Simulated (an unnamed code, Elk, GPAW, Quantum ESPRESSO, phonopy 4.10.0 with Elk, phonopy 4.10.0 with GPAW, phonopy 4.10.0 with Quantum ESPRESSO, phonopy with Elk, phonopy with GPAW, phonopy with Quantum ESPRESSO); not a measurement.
# KAl (Pm-3m): frozen phonons in the unit cell

Aim: the zone-centre modes of KAl (Pm-3m) from the forces on displaced atoms, in more than one program.

Calculated with Quantum ESPRESSO 7.5; DFT LDA, plane waves, GBRV ultrasoft pseudopotentials (first level).

Report form: the programs' logs are mostly left out.

The structure was built from a prototype and need not be the compound's stable phase.

**1. Set-up**

It takes space group Pm-3m (No. 221, cubic). Conventional cell: a = 4.381 Å, b = 4.381 Å, c = 4.381 Å, α = 90.00°, β = 90.00°, γ = 90.00°. Nearest to Al lie 8 K at 3.79 Å. K has 8 Al at 3.79 Å nearest. Farther neighbours are not listed.

**2. A probe with smearing**

A cheap run with smearing and empty bands tells whether the crystal has a gap, which sets the smearing width and the k meshes later on.

This step: DFT PBEsol, scalar-relativistic, plane waves, PAW; PAW set soft_1 (unnamed code).

File input.yaml:

```yaml
crystal:
  lattice:
    - [4.38082218, 0.0, 0.0]
    - [0.0, 4.38082218, 0.0]
    - [0.0, 0.0, 4.38082218]
  atoms:
    - { symbol: Al, position: [0.0, 0.0, 0.0] }
    - { symbol: K, position: [0.5, 0.5, 0.5] }
kpoints:
  mp_grid: { grid: [4, 4, 4] }
hamiltonian:
  xc: pbesol
  pseudopotentials: { kind: paw, paw: { folder: soft_1 }, xc_functional: pbe }
scf:
  occupations: { method: gaussian, width: 0.1 }
output:
  forces: true
  stress: true
  eigenvalues: true
```

The run is started by

```console
$ dft run input.yaml --threads 2 --pin off --max-ram 5120MiB --backend cpu --events-out ev --progress --plain --runs-dir out
```

It took 0.61 s on 2 threads of AMD EPYC 7B13 (Zen 3), shared host; peak memory 0.33 GiB; 0.93 s of CPU time.

Worked out from the results:

| Property | Result |
| --- | --- |
| pressure | -2.103 GPa |
| volume per atom | 42.04 Å³ |
| gap on the k-mesh | 0 eV |

No gap opens on this mesh, so smearing is kept; the start stands at -2.1 GPa.

**3. The level's own cell, Quantum ESPRESSO LDA**

A level has its own equilibrium cell, which is sought here; levels that aren't relaxed below take the first one's cell. Plane waves with GBRV ultrasoft potentials: the basis doesn't move with the atoms and converges with the cutoff.

This step: DFT LDA, plane waves, GBRV ultrasoft pseudopotentials (Quantum ESPRESSO 7.5).

File relax.py:

```python
import os
import numpy as np
from ase.io import read, write
from ase.calculators.espresso import Espresso, EspressoProfile
from ase.constraints import FixSymmetry
from ase.optimize import BFGS
from ase.filters import FrechetCellFilter

def calculator(label):
    return Espresso(profile=EspressoProfile(command='mpirun -n 2 pw.x -nk 2', pseudo_dir=os.path.abspath('pseudo')), directory=label,
                    pseudopotentials={'Al': 'Al.upf', 'K': 'K.upf'}, kpts=(10, 10, 10),
                    input_data=dict(ecutwfc=54.0, ecutrho=324.0, occupations='smearing', smearing='fd', degauss=0.00735, conv_thr=1e-10,
                                    mixing_beta=0.7, electron_maxstep=200, tprnfor=True, tstress=True))

atoms = read('POSCAR')
atoms.set_constraint(FixSymmetry(atoms, symprec=1e-3))
atoms.calc = calculator('relax')
opt = BFGS(FrechetCellFilter(atoms), trajectory='relax.traj')
if not opt.run(fmax=0.002, steps=80):
    raise RuntimeError('relaxation not converged')
print('cell', atoms.cell.cellpar().round(4), 'volume per atom', round(atoms.get_volume() / len(atoms), 4))
```

File POSCAR:

```
Al K 
 1.0000000000000000
     4.3808221800000000    0.0000000000000000    0.0000000000000000
     0.0000000000000000    4.3808221800000000    0.0000000000000000
     0.0000000000000000    0.0000000000000000    4.3808221800000000
 Al  K  
   1   1
Direct
  0.0000000000000000  0.0000000000000000  0.0000000000000000
  0.5000000000000000  0.5000000000000000  0.5000000000000000
```

The run is started by

```console
$ python relax.py
```

Step by step:

```csv
step,energy less that of the first step (eV),volume (Å³)
1,0.0000,84.07
2,-0.0219,82.78
3,-0.2440,61.33
4,-0.2446,62.45
5,-0.2447,62.14
```

```csv
"conventional cell, symmetrised",before,after,change
a (Å),4.381,3.961,-9.6 %
b (Å),4.381,3.961,-9.6 %
c (Å),4.381,3.961,-9.6 %
volume (Å³/atom),42.04,31.07,-26.1 %
```

The relaxed structure:

```
Al K
1.0
     3.96087    0.00000    0.00000
     0.00000    3.96087    0.00000
     0.00000    0.00000    3.96087
Al K
1 1
Direct
  0.00000 0.00000 0.00000
  0.50000 0.50000 0.50000
```

Worked out from the results:

```yaml
volume_per_atom: 31.07 Å³
```

The cutoff is raised for this step, since the stress converges more slowly than the forces and a low one would shrink the cell.

**4. Displaced cells, Quantum ESPRESSO LDA (own cell)**

At the zone centre all cells move alike, so single atoms of the unit cell are moved, by 0.01 Å along the few directions that symmetry leaves unlike.

File forces.py:

```python
import os
import numpy as np
from ase.io import read, write
from ase.calculators.espresso import Espresso, EspressoProfile
from glob import glob

def calculator(label):
    return Espresso(profile=EspressoProfile(command='mpirun -n 2 pw.x -nk 2', pseudo_dir=os.path.abspath('pseudo')), directory=label,
                    pseudopotentials={'Al': 'Al.upf', 'K': 'K.upf'}, kpts=(10, 10, 10),
                    input_data=dict(ecutwfc=40.0, ecutrho=240.0, occupations='smearing', smearing='fd', degauss=0.00735, conv_thr=1e-10,
                                    mixing_beta=0.7, electron_maxstep=200, tprnfor=True, tstress=False))

forces = []
for name in sorted(glob('POSCAR-*')):
    atoms = read(name, format='vasp')
    atoms.calc = calculator(name.replace('POSCAR', 'disp'))
    forces.append(atoms.get_forces())
    print(name, 'energy', round(atoms.get_potential_energy(), 6), 'eV  largest force', round(float(abs(forces[-1]).max()), 5), 'eV/A', flush=True)
np.save('forces.npy', np.array(forces))
```

File POSCAR:

```
Al K 
 1.0000000000000000
     3.9608696999999982    0.0000000000000000    0.0000000000000000
     0.0000000000000000    3.9608696999999982    0.0000000000000000
     0.0000000000000000    0.0000000000000000    3.9608696999999982
 Al  K  
   1   1
Direct
  0.0000000000000000  0.0000000000000000  0.0000000000000000
  0.5000000000000000  0.5000000000000000  0.5000000000000000
```

File displace.py:

```python
import phonopy
from phonopy.interface.calculator import read_crystal_structure, write_supercells_with_displacements

cell, info = read_crystal_structure('POSCAR', interface_mode='vasp')
ph = phonopy.Phonopy(cell, supercell_matrix=[1, 1, 1], primitive_matrix='P')
ph.generate_displacements(distance=0.01)
write_supercells_with_displacements('vasp', ph.supercell, ph.supercells_with_displacements)
ph.save('phonopy_disp.yaml')
print(len(ph.supercells_with_displacements), 'displaced supercells of', len(ph.supercell), 'atoms')
```

The run is started by

```console
$ python displace.py
$ python forces.py
```

The largest force component is 0.018 eV/Å. The forces are taken at 40 Ry, well under the cutoff of the relaxation, so they carry a larger basis error.

**5. Force constants by phonopy, Quantum ESPRESSO LDA (own cell)**

Forces over shifts give the constants, symmetry fills in the rest, and the drift of the forces is removed so that the acoustic modes vanish at Γ.

File phonons.py:

```python
import numpy as np
import phonopy

ph = phonopy.load('phonopy_disp.yaml', produce_fc=False, is_nac=False)
f = np.load('forces.npy')
ph.forces = f - f.mean(axis=1, keepdims=True)
ph.produce_force_constants()
ph.symmetrize_force_constants()
ph.run_qpoints([[0, 0, 0]])
print('THz', np.round(ph.qpoints.frequencies[0], 3))
ph.set_irreps([0, 0, 0], degeneracy_tolerance=0.05)
ph.show_irreps()
```

The run is started by

```console
$ python phonons.py
```

Worked out from the results:

- highest optical zone-centre mode (no LO-TO term): 175.6 cm⁻¹
- lowest optical zone-centre mode: 175.6 cm⁻¹

No LO-TO term; unit eigenvectors of the mass-weighted matrix. Modes at Γ, with each element's share of the kinetic energy:

```csv
mode,frequency (cm⁻¹),symmetry,Al %,K %
1,0.0,T1u,41,59
2,0.0,T1u,41,59
3,0.0,T1u,41,59
4,175.6,T1u,59,41
5,175.6,T1u,59,41
6,175.6,T1u,59,41
```

Displacements in mode 5 (175.6 cm⁻¹), the largest set to 1:
```
Al1  1.00  0.00  0.00
K2  -0.69  0.00  0.00
```

The lowest optical mode at Γ lies at 176 cm⁻¹.

**6. Displaced cells, GPAW LDA**

Plane waves don't move with the atoms and converge with the cutoff; the PAW setups add fixed atomic parts.

This step: DFT LDA, scalar-relativistic, plane waves, GPAW PAW setups (GPAW 26.7.0).

File forces.py:

```python
import os
import numpy as np
from ase.io import read, write
from gpaw import GPAW, PW, FermiDirac
from glob import glob
from ase.parallel import parprint, world

def calculator(label):
    return GPAW(mode=PW(500), xc='LDA', kpts={'size': (10, 10, 10), 'gamma': True}, occupations=FermiDirac(0.1),
                convergence={'forces': 1e-4, 'density': 1e-7}, maxiter=200, txt=label + '.txt')

forces = []
for name in sorted(glob('POSCAR-*')):
    atoms = read(name, format='vasp')
    atoms.calc = calculator(name.replace('POSCAR', 'disp'))
    forces.append(atoms.get_forces())
    parprint(name, 'energy', round(atoms.get_potential_energy(), 6), 'eV  largest force', round(float(abs(forces[-1]).max()), 5), 'eV/A', flush=True)
if world.rank == 0:
    np.save('forces.npy', np.array(forces))
```

POSCAR is that of step 4.

displace.py is that of step 4.

The run is started by

```console
$ python displace.py
$ mpirun -n 2 gpaw python forces.py
```

Numbers from this step:

```
net force left over, by displaced cell : 0, 1.00e-5 eV/Å
```

The largest force component is 0.018 eV/Å.

**7. Force constants by phonopy, GPAW LDA**

phonons.py is that of step 5.

The run is started by

```console
$ python phonons.py
```

No LO-TO term; unit eigenvectors of the mass-weighted matrix. The modes at Γ (shares of kinetic energy by element, %):

```csv
mode,frequency (cm⁻¹),symmetry,Al %,K %
1,0.0,T1u,41,59
2,0.0,T1u,41,59
3,0.0,T1u,41,59
4,175.6,T1u,59,41
5,175.6,T1u,59,41
6,175.6,T1u,59,41
```

The highest optical mode goes from 175.6 cm⁻¹ in the first level to 175.6 cm⁻¹ in the same cell.

**8. The two compared: Quantum ESPRESSO LDA GBRV ultrasoft 40 (own cell) and GPAW LDA 500**

Modes are matched by rank at each shared wavevector, so modes of unlike symmetry can be paired where their order differs.

Worked out from the results:

```yaml
root_mean_square_difference: 0.07 cm⁻¹
largest_difference: 0.07 cm⁻¹
```

Mode numbers are those of the first run; the acoustic modes at Γ are left out. Frequencies side by side, by row:

```csv
q (reciprocal lattice),mode,Quantum ESPRESSO LDA GBRV ultrasoft 40 (own cell) (cm⁻¹),GPAW LDA 500 (cm⁻¹)
0 0 0,4,175.6,175.6
0 0 0,5,175.6,175.6
0 0 0,6,175.6,175.6
```

The largest difference on the solved modes is 0.07 cm⁻¹, 0.040 % of the first level's highest frequency.

**9. Forces on displaced atoms, Elk PBEsol**

An all-electron basis needs no pseudopotential; its forces carry a basis error. Each shift is made both ways, which removes forces left at rest.

This step: DFT PBEsol, all-electron LAPW, scalar-relativistic valence (Elk 11.2.3 (patched)).

File forces.py:

```python
import os
import numpy as np
from ase.io import read, write
from ase.calculators.elk import ELK, ElkProfile
from glob import glob

def calculator(label):
    return ELK(profile=ElkProfile(command='elk', sppath=os.path.abspath('species') + '/'), directory=label, tasks=[0], xctype=22, ngridk=np.array((10, 10, 10)),
               rgkmax=8.0, gmaxvr=14.0, lmaxo=8, lmaxapw=10, stype=3, swidth=0.00367, epspot=1e-8, epsengy=1e-6, maxscl=200, mixtype=3, nempty=6)

forces = []
for name in sorted(glob('POSCAR-*')):
    atoms = read(name, format='vasp')
    atoms.calc = calculator(name.replace('POSCAR', 'disp'))
    forces.append(atoms.get_forces())
    print(name, 'energy', round(atoms.get_potential_energy(), 6), 'eV  largest force', round(float(abs(forces[-1]).max()), 5), 'eV/A', flush=True)
np.save('forces.npy', np.array(forces))
```

POSCAR is that of step 6.

displace.py: that of step 6 with these lines changed.

```diff
@@ -5,3 +5,3 @@
 ph = phonopy.Phonopy(cell, supercell_matrix=[1, 1, 1], primitive_matrix='P')
-ph.generate_displacements(distance=0.01)
+ph.generate_displacements(distance=0.03, is_plusminus=True)
 write_supercells_with_displacements('vasp', ph.supercell, ph.supercells_with_displacements)
```

The run is started by

```console
$ python displace.py
$ OMP_NUM_THREADS=2 python forces.py
```

Numbers from this step:

```
net force left over, by displaced cell : 0, 0, 0, 0 eV/Å
```

The largest force component is 0.057 eV/Å.

**10. From forces to phonons, Elk PBEsol**

phonons.py is that of step 7.

The run is started by

```console
$ python phonons.py
```

Numbers from this step:

```yaml
highest_optical_zone_centre_mode_no_lo_to_term: 180.1 cm⁻¹
lowest_optical_zone_centre_mode: 180.1 cm⁻¹
```

No LO-TO term; unit eigenvectors of the mass-weighted matrix. The modes at Γ (shares of kinetic energy by element, %):

```csv
mode,frequency (cm⁻¹),symmetry,Al %,K %
1,0.0,T1u,41,59
2,0.0,T1u,41,59
3,0.0,T1u,41,59
4,180.1,T1u,59,41
5,180.1,T1u,59,41
6,180.1,T1u,59,41
```

The highest optical mode goes from 176 cm⁻¹ in the first level to 180 cm⁻¹ in the same cell, which was relaxed with LDA and not with PBEsol.

**11. Side by side: Quantum ESPRESSO LDA GBRV ultrasoft 40 (own cell) and Elk PBEsol**

Numbers from this step:

| Quantity | Value |
| --- | --- |
| root-mean-square difference | 4.47 cm⁻¹ |
| largest difference | 4.47 cm⁻¹ |

Optical modes, paired by symmetry label. Frequencies side by side, by row:

```csv
q (reciprocal lattice),mode,Quantum ESPRESSO LDA GBRV ultrasoft 40 (own cell) (cm⁻¹),Elk PBEsol (cm⁻¹)
0 0 0,4,175.6,180.1
0 0 0,5,175.6,180.1
0 0 0,6,175.6,180.1
```

The largest difference on the solved modes is 4.5 cm⁻¹, 2.5 % of the first level's highest frequency, on a mode that goes from 176 to 180 cm⁻¹.

**12. The ladder**

Results are set side by side.

Optical modes at the zone centre, no LO-TO term. Levels:

```csv
level,volume (Å³/atom),highest (cm⁻¹),median (cm⁻¹),lowest optical (cm⁻¹),imaginary modes
Quantum ESPRESSO LDA GBRV ultrasoft 40 (own cell),31.07,175.6,175.6,175.6,0
GPAW LDA 500,31.07,175.6,175.6,175.6,0
Elk PBEsol,31.07,180.1,180.1,180.1,0
```

The highest mode spans 175.6 to 180.1 cm⁻¹ over the rows.

**13. Summary of results**

* space group after relaxation: Pm-3m
* highest and lowest optical mode, Quantum ESPRESSO LDA GBRV ultrasoft 40 (own cell): 176 and 176 cm⁻¹
* highest and lowest optical mode, GPAW LDA 500: 176 and 176 cm⁻¹
* highest and lowest optical mode, Elk PBEsol: 180 and 180 cm⁻¹
* highest optical zone-centre mode (no LO-TO term) (first level): 175.6 cm⁻¹

With Quantum ESPRESSO LDA the optical modes of KAl at the zone centre lie at 176 cm⁻¹, so it is stable at Γ. In the first level's cell, GPAW LDA 500 misses Quantum ESPRESSO LDA GBRV ultrasoft 40 by 0.040 %, and Elk PBEsol, the farthest, misses it by 2.5 % of its highest frequency (root mean square). GPAW LDA 500 and Elk PBEsol stand 2.6 % apart by the same measure. Elk is the one all-electron program here; Quantum ESPRESSO LDA GBRV ultrasoft 40 (own cell) comes nearest to it, within 2.5 %. Where modes are paired by rank, a crossing of modes can hide larger changes than these shares show. No row of the table has an imaginary mode at the zone centre; other wavevectors were not solved. These are harmonic frequencies at zero temperature: anharmonic shifts and linewidths and thermal expansion are left out. In a metal the frequencies hang on the k mesh and the smearing, most of all near Kohn anomalies. The unnamed code's run uses PAW files made for PBE under another functional. The structure is a hypothetical one, built on a prototype. The electrons are smeared by 0.1 eV in the forces, which acts like an electron temperature; in a metal or semimetal, modes can move by several per cent with it and with the k mesh.

[Host names and launcher messages were left out of these logs when they were recorded.]

[Logs are printed without paths, hosts, clocks, repeated set-up lines and the standing remarks that a program may print on its own settings, such as how far it seeks lower states.]

[Hosts, paths, dates, database ids (printed as entryN), source tags and the programs' standing remarks are cut or masked in the printed files.]
